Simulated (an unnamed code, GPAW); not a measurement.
# 1T-SrBrI 3 layers, AA: work function by functional and basis

How far do functional and basis move the work function of 1T-SrBrI 3 layers, AA? Where a layer proves gapped, the work function hangs on where the smearing puts the Fermi level, and the band edges take its place.

Program: GPAW 26.7.0 and the unnamed code. Level of theory: unnamed-code plane waves; layer without images along its normal, relaxation of atoms and in-plane cell, with D3(BJ) dispersion, in the first sound run; inputs show where later runs differ. Results are calculated unless marked as measured.

Report form: the programs' logs are mostly left out.

### Step 1. The structure

The cell holds 9 atoms: 3 I, 3 Sr and 3 Br. Cell: a = 4.390 Å, b = 4.390 Å, c = 35.871 Å, α = 90.0°, β = 90.0°, γ = 120.0°. Regions: layer 1: 1T-SrBrI, 3 atoms (1 I, 1 Sr and 1 Br); layer 2: 1T-SrBrI, 3 atoms (1 I, 1 Sr and 1 Br); layer 3: 1T-SrBrI, 3 atoms (1 I, 1 Sr and 1 Br). Vacuum lies along c.

### Step 2. Relaxing the atoms

The atoms are relaxed first, since the surface dipole, and with it the work function, follows the positions of the outer layers.

File input.yaml:

```yaml
crystal:
  lattice:
    - [4.390315, 0.0, 0.0]
    - [-2.1951575, 3.8021243206, 0.0]
    - [0.0, 0.0, 35.8714121614]
  atoms:
    - { symbol: I, position: [0.6666666667, 0.3333333333, 0.2508961721] }
    - { symbol: Sr, position: [0.0, 0.0, 0.3081564915] }
    - { symbol: Br, position: [0.3333333333, 0.6666666667, 0.3565644604] }
    - { symbol: I, position: [0.6666666667, 0.3333333333, 0.4471658559] }
    - { symbol: Sr, position: [0.0, 0.0, 0.5044261752] }
    - { symbol: Br, position: [0.3333333333, 0.6666666667, 0.5528341441] }
    - { symbol: I, position: [0.6666666667, 0.3333333333, 0.6434355396] }
    - { symbol: Sr, position: [0.0, 0.0, 0.700695859] }
    - { symbol: Br, position: [0.3333333333, 0.6666666667, 0.7491038279] }
  periodic: [true, true, false]
kpoints:
  mp_grid: { grid: [9, 9, 1] }
hamiltonian:
  xc: pbe
  dispersion: d3bj
scf:
  occupations: { method: fermi_dirac, width: 0.05 }
relax:
  f_tol: 0.01
  max_steps: 90
  cell: {}
```

On the command line:

```bash
dft run input.yaml --threads 4 --pin off --max-ram 8192MiB --backend cpu --events-out ev --progress --plain --runs-dir out
```

The job ended after 82 s (4 threads of AMD EPYC 9R14 (Zen 4), shared host; peak memory 2.1 GiB; 5.2 min of CPU time).

The steps of the relaxation:

```
step  energy less that of the first step (eV)  largest force component (eV/Å)  volume (Å³)
   1                                   0.0000                          0.3150       993.92
   2                                  -0.1683                          0.0341      1033.10
   3                                  -0.2278                          0.0638      1067.40
   4                                  -0.2532                          0.0347      1094.33
   5                                  -0.2572                          0.0079      1106.09
   6                                  -0.2573                          0.0038      1105.38
  7*                                  -0.2590                          0.0037      1105.38
```

Relaxation steps marked * repeat the geometry before them on a plane-wave basis chosen anew for their cell, so energy and pressure can jump there.

The run keeps the 6 symmetry operations that it works with, so distortions that break them were not tested.

```
cell as run  before  after  change
      a (Å)   4.390  4.630  +5.5 %
      b (Å)   4.390  4.630  +5.5 %
```

The atoms that moved most (Å, along periodic axes as changes of fractional coordinates times the final cell, across vacuum about the mean position):

```
atom     dx     dy      dz  length
 Br9  0.000  0.000  -0.723   0.723
  I1  0.000  0.000   0.711   0.711
 Sr2  0.000  0.000   0.540   0.540
 Sr8  0.000  0.000  -0.503   0.503
  I7  0.000  0.000  -0.328   0.328
 Br3  0.000  0.000   0.307   0.307
 Br6  0.000  0.000  -0.218   0.218
  I4  0.000  0.000   0.197   0.197
```

Numbers from this step:

- free energy: -41540.1482 eV
- gap by band count: 3.743 eV
- symmetry operations: 6

The relaxation lowered the energy of the cell by 0.259 eV.

### Step 3. Plane waves, PBE

The work function is the vacuum plateau of the electrostatic potential less the Fermi level; a dipole layer lets the two faces have plateaus of their own.

This step: GPAW, PAW setups; slab in vacuum (GPAW 26.7.0).

The cell differs from the one that the last finished run ended in (c 59.543 → 34.438 Å).

File run.py:

```python
import json
import numpy as np
from ase import Atoms
from gpaw import GPAW, PW

slab = Atoms(
    ['I', 'Sr', 'Br', 'I', 'Sr', 'Br', 'I', 'Sr', 'Br'],
    positions=[
        [2.31497, 1.33655, 9.00000],
        [-0.00000, 0.00000, 10.88301],
        [0.00000, 2.67310, 12.38657],
        [2.31497, 1.33655, 15.52612],
        [0.00000, -0.00000, 17.40144],
        [0.00000, 2.67310, 18.90245],
        [2.31497, 1.33655, 22.04179],
        [0.00000, -0.00000, 23.92057],
        [0.00000, 2.67310, 25.43755]],
    cell=[[4.62995, 0.0, 0.0], [-2.31497, 4.00965, 0.0], [0.0, 0.0, 34.4375]],
    pbc=[True, True, False])

slab.calc = GPAW(mode=PW(400), xc='PBE', kpts={'size': (9, 9, 1), 'gamma': True},
                 occupations={'name': 'fermi-dirac', 'width': 0.05}, nbands='140%',
                 convergence={'density': 1e-05}, maxiter=200,
                 poissonsolver={'dipolelayer': 'xy'},
                 symmetry={'tolerance': 1e-3}, txt='slab.txt')
result = {}
energy = slab.get_potential_energy()
fermi = slab.calc.get_fermi_level()
v = slab.calc.get_electrostatic_potential().mean((0, 1)) - fermi
n = slab.calc.get_pseudo_density().mean((0, 1))
L = slab.cell[2, 2]
z = np.arange(len(v)) * L / len(v)
low, high = slab.positions[:, 2].min(), slab.positions[:, 2].max()
below, above = np.interp([low - 6.8, high + 6.8], z, v)
slopes = [np.interp(x, z, np.gradient(v, z)) for x in (low - 6.8, high + 6.8)]
eps = np.array([[slab.calc.get_eigenvalues(k, s) for k in range(len(slab.calc.get_ibz_k_points()))]
                for s in range(slab.calc.get_number_of_spins())]) - fermi
top, bottom = eps[eps < 0].max(), eps[eps > 0].min()
dipole = slab.get_dipole_moment()[2]
print(f'energy {energy:.4f} eV, Fermi level {fermi:.4f} eV, dipole {dipole:.5f} e A')
print(f'potential 6.8 A off the faces, from the Fermi level: lower {below:.4f} eV, upper {above:.4f} eV')
print(f'slope of the potential there: lower {slopes[0]:.5f}, upper {slopes[1]:.5f} eV/A')
print(f'nearest levels on the mesh: {top:.4f} and {bottom:.4f} eV')
print('magnetic moment', round(slab.get_magnetic_moment(), 3))
result.update(energy=energy, fermi=fermi, dipole=dipole, below=below, above=above, slopes=slopes, edges=[top, bottom],
              z=z.tolist(), v=v.tolist(), n=n.tolist(), positions=slab.positions.tolist(),
              forces=slab.get_forces(apply_constraint=False).tolist(), moments=slab.get_magnetic_moments().tolist())
json.dump(result, open('result.json', 'w'))
```

On the command line:

```bash
OMP_NUM_THREADS=1 OPENBLAS_NUM_THREADS=1 python run.py
```

Numbers from this step:

```
dipole along the normal                    : 0.1027 e·Å
levels nearest the Fermi level on the mesh : -1.967, 1.786 eV from the Fermi level
upper work function                        : 4.044 eV
lower work function                        : 5.040 eV
upper ionisation energy                    : 6.010 eV
```

The electrostatic potential energy of an electron (without an applied field's), less the Fermi level, planar mean oscillates, so the rows of the table below give means over windows of 1 Å about each position, cut where the curve ends. Its maxima inside the range that stand out by 2 % of the span (Å: eV): 1.4: 5.04, 9.9: -1.58, 11.7: -3.43, 13.9: 4.06, 16.5: -1.95, 18.2: -3.74, 20.3: 3.71, 23.0: -2.31, 24.8: -3.93. Its minima: 9.0: -11.1, 10.9: -9.77, 12.4: -8.14, 15.5: -11.4, 17.4: -10.1, 18.8: -8.48, 22.1: -11.8, 23.9: -10.4, 25.4: -8.77.

The electrostatic potential energy of an electron (without an applied field's), less the Fermi level, planar mean by z; means over each step:

z (Å), electrostatic potential energy of an electron (without an applied field's), less the Fermi level, planar mean (eV) and a bar from the least value:
```
        0        4.9 ##############################
        1        5.0 ##############################
        2        5.0 ##############################
        3        5.0 ##############################
        4        5.0 ##############################
        5        5.0 ##############################
        6        5.0 ##############################
        7        4.9 ##############################
        8        2.1 ########################
        9       -8.2 #
       10       -3.1 ############
       11       -7.7 ###
       12       -5.6 #######
       13       -0.7 ##################
       14        3.7 ###########################
       15       -3.9 ###########
       16       -6.3 ######
       17       -6.2 ######
       18       -5.8 #######
       19       -5.9 ######
       20        2.7 #########################
       21        1.6 ######################
       22       -8.9 
       23       -3.7 ###########
       24       -8.4 #
       25       -6.0 ######
       26       -1.8 ###############
       27        3.7 ###########################
       28        4.0 ############################
       29        4.0 ############################
       30        4.0 ############################
       31        4.0 ############################
       32        4.0 ############################
       33        4.0 ############################
       34        4.1 ############################
```

The pseudo valence density, planar mean oscillates, so the rows of the table below give means over windows of 1 Å about each position, cut where the curve ends. Its maxima inside the range that stand out by 2 % of the span (Å: e/Å³): 8.6: 0.204, 9.5: 0.232, 11.0: 0.425, 12.7: 0.226, 15.1: 0.212, 16.1: 0.228, 17.4: 0.432, 19.2: 0.225, 21.5: 0.211, 22.6: 0.233, 23.9: 0.429. Its minima: 9.0: 0.109, 9.9: 0.189, 12.5: 0.217, 14.0: 0.0341, 15.5: 0.107, 16.6: 0.190, 18.9: 0.216, 20.4: 0.0329, 22.0: 0.114, 23.0: 0.187.

Table of pseudo valence density, planar mean by z; means over each step:

```
z (Å)  pseudo valence density, planar mean (e/Å³)
    5                                      2.1e-5
    6                                      4.3e-4
    7                                     0.00842
    8                                       0.107
    9                                       0.167
   10                                       0.222
   11                                       0.362
   12                                       0.248
   13                                       0.162
   14                                      0.0507
   15                                       0.159
   16                                       0.189
   17                                       0.306
   18                                       0.305
   19                                       0.223
   20                                      0.0801
   21                                       0.103
   22                                       0.167
   23                                       0.219
   24                                       0.362
   25                                       0.249
   26                                       0.168
   27                                      0.0199
   28                                      9.1e-4
   29                                      4.1e-5
```

Force by atom:

```
atom  x (eV/Å)  y (eV/Å)  z (eV/Å)    size
  I1    0.0000    0.0000   -0.0927  0.0927
 Sr2    0.0000    0.0000   -0.0473  0.0473
 Br3    0.0000    0.0000    0.0049  0.0049
  I4    0.0000    0.0000    0.0001  0.0001
 Sr5    0.0000    0.0000   -0.0124  0.0124
 Br6    0.0000    0.0000    0.0124  0.0124
  I7    0.0000    0.0000    0.0133  0.0133
 Sr8    0.0000    0.0000    0.0378  0.0378
 Br9    0.0000    0.0000    0.0835  0.0835
```

The layer is gapped, so the Fermi level lies somewhere inside the gap, set by smearing and numerics, and these work functions are no property of the material; the band edges below the vacuum level are. The potential is flat to 2.2e-5 eV/Å where it is read, so the vacuum is wide enough. The geometry is the other program's minimum (found with a dispersion term); here the largest force on a free atom is 0.093 eV/Å.

### Step 4. OptPBE vdW: xc = "optPBE-vdW"

The same geometry under optPBE-vdW, to see how far the functional moves the levels against the vacuum (the van der Waals functionals take revPBE setups).

Changes to run.py since step 3:

```diff
@@ -20,3 +20,3 @@
 
-slab.calc = GPAW(mode=PW(400), xc='PBE', kpts={'size': (9, 9, 1), 'gamma': True},
+slab.calc = GPAW(mode=PW(400), xc='optPBE-vdW', kpts={'size': (9, 9, 1), 'gamma': True},
                  occupations={'name': 'fermi-dirac', 'width': 0.05}, nbands='140%',
```

This step gave:

```yaml
dipole_along_the_normal: 0.1072 e·Å
levels_nearest_the_fermi_level_on_the_mesh: -2.047, 1.622 eV from the Fermi level
upper_work_function: 4.104 eV
lower_work_function: 5.145 eV
upper_ionisation_energy: 6.151 eV
```

The electrostatic potential energy of an electron (without an applied field's), less the Fermi level, planar mean oscillates, so the rows of the table below give means over windows of 1 Å about each position, cut where the curve ends. Its maxima inside the range that stand out by 2 % of the span (Å: eV): 1.4: 5.14, 9.9: -1.65, 11.7: -3.49, 13.9: 4.08, 16.5: -2.04, 18.2: -3.82, 20.3: 3.71, 23.0: -2.42, 24.8: -4.03. Its minima: 9.0: -11.1, 10.9: -9.86, 12.4: -8.16, 15.5: -11.4, 17.4: -10.2, 18.8: -8.52, 22.1: -11.8, 23.9: -10.5, 25.4: -8.83.

Table of electrostatic potential energy of an electron (without an applied field's), less the Fermi level, planar mean by z; means over each step:

z (Å), electrostatic potential energy of an electron (without an applied field's), less the Fermi level, planar mean (eV) and a bar from the least value:
```
        0        4.9 ##############################
        1        5.1 ##############################
        2        5.1 ##############################
        3        5.1 ##############################
        4        5.1 ##############################
        5        5.1 ##############################
        6        5.1 ##############################
        7        5.0 ##############################
        8        2.1 #######################
        9       -8.2 #
       10       -3.2 ############
       11       -7.8 ##
       12       -5.7 #######
       13       -0.7 ##################
       14        3.7 ###########################
       15       -3.9 ###########
       16       -6.4 #####
       17       -6.3 ######
       18       -5.9 #######
       19       -5.9 ######
       20        2.7 #########################
       21        1.5 ######################
       22       -8.9 
       23       -3.8 ###########
       24       -8.5 #
       25       -6.1 ######
       26       -1.8 ###############
       27        3.7 ###########################
       28        4.1 ############################
       29        4.1 ############################
       30        4.1 ############################
       31        4.1 ############################
       32        4.1 ############################
       33        4.1 ############################
       34        4.2 ############################
```

The pseudo valence density, planar mean oscillates, so the rows of the table below give means over windows of 1 Å about each position, cut where the curve ends. Its maxima inside the range that stand out by 2 % of the span (Å: e/Å³): 8.6: 0.204, 9.5: 0.232, 11.0: 0.424, 12.7: 0.226, 15.1: 0.212, 16.1: 0.228, 17.4: 0.431, 19.2: 0.225, 21.5: 0.211, 22.6: 0.233, 23.9: 0.429. Its minima: 9.0: 0.109, 9.9: 0.189, 12.5: 0.217, 14.0: 0.0344, 15.5: 0.107, 16.6: 0.190, 18.9: 0.216, 20.4: 0.0333, 22.0: 0.115, 23.0: 0.187.

The pseudo valence density, planar mean by z; means over each step:

```
z (Å)  pseudo valence density, planar mean (e/Å³)
    5                                      2.8e-5
    6                                      5.0e-4
    7                                     0.00867
    8                                       0.107
    9                                       0.167
   10                                       0.222
   11                                       0.362
   12                                       0.248
   13                                       0.162
   14                                      0.0510
   15                                       0.160
   16                                       0.189
   17                                       0.305
   18                                       0.305
   19                                       0.223
   20                                      0.0804
   21                                       0.104
   22                                       0.167
   23                                       0.219
   24                                       0.362
   25                                       0.248
   26                                       0.168
   27                                      0.0201
   28                                     0.00101
   29                                      5.2e-5
   30                                      2.3e-6
```

Force by atom:

```
atom  x (eV/Å)  y (eV/Å)  z (eV/Å)   size
  I1     0.000     0.000    -0.140  0.140
 Sr2     0.000     0.000    -0.040  0.040
 Br3     0.000     0.000     0.110  0.110
  I4     0.000     0.000    -0.104  0.104
 Sr5     0.000     0.000    -0.011  0.011
 Br6     0.000     0.000     0.115  0.115
  I7     0.000     0.000    -0.095  0.095
 Sr8     0.000     0.000     0.026  0.026
 Br9     0.000     0.000     0.138  0.138
```

The highest filled level lies 2.05 eV under the Fermi level, so the ionisation energy from the upper face is 4.104 + 2.05 = 6.151 eV, against 6.010 eV in the base run.

### Step 5. Self-consistent run: xc = "RPBE"

The same geometry under RPBE, to see how far the functional moves the levels against the vacuum.

Changes to run.py since step 4:

```diff
@@ -20,3 +20,3 @@
 
-slab.calc = GPAW(mode=PW(400), xc='optPBE-vdW', kpts={'size': (9, 9, 1), 'gamma': True},
+slab.calc = GPAW(mode=PW(400), xc='RPBE', kpts={'size': (9, 9, 1), 'gamma': True},
                  occupations={'name': 'fermi-dirac', 'width': 0.05}, nbands='140%',
```

Numbers from this step:

- dipole along the normal: 0.1054 e·Å
- levels nearest the Fermi level on the mesh: -2.002, 1.892 eV from the Fermi level
- upper work function: 3.928 eV
- lower work function: 4.951 eV
- upper ionisation energy: 5.930 eV

The highest filled level lies 2.00 eV under the Fermi level, so the ionisation energy from the upper face is 3.928 + 2.00 = 5.930 eV, against 6.010 eV in the base run.

(Continued in part 2 of 3.)

[Logs are printed without paths, hosts, clocks, repeated set-up lines and the standing remarks that a program may print on its own settings, such as how far it seeks lower states.]

[Hosts, paths, dates, database ids (printed as entryN), source tags and the programs' standing remarks are cut or masked in the printed files.]
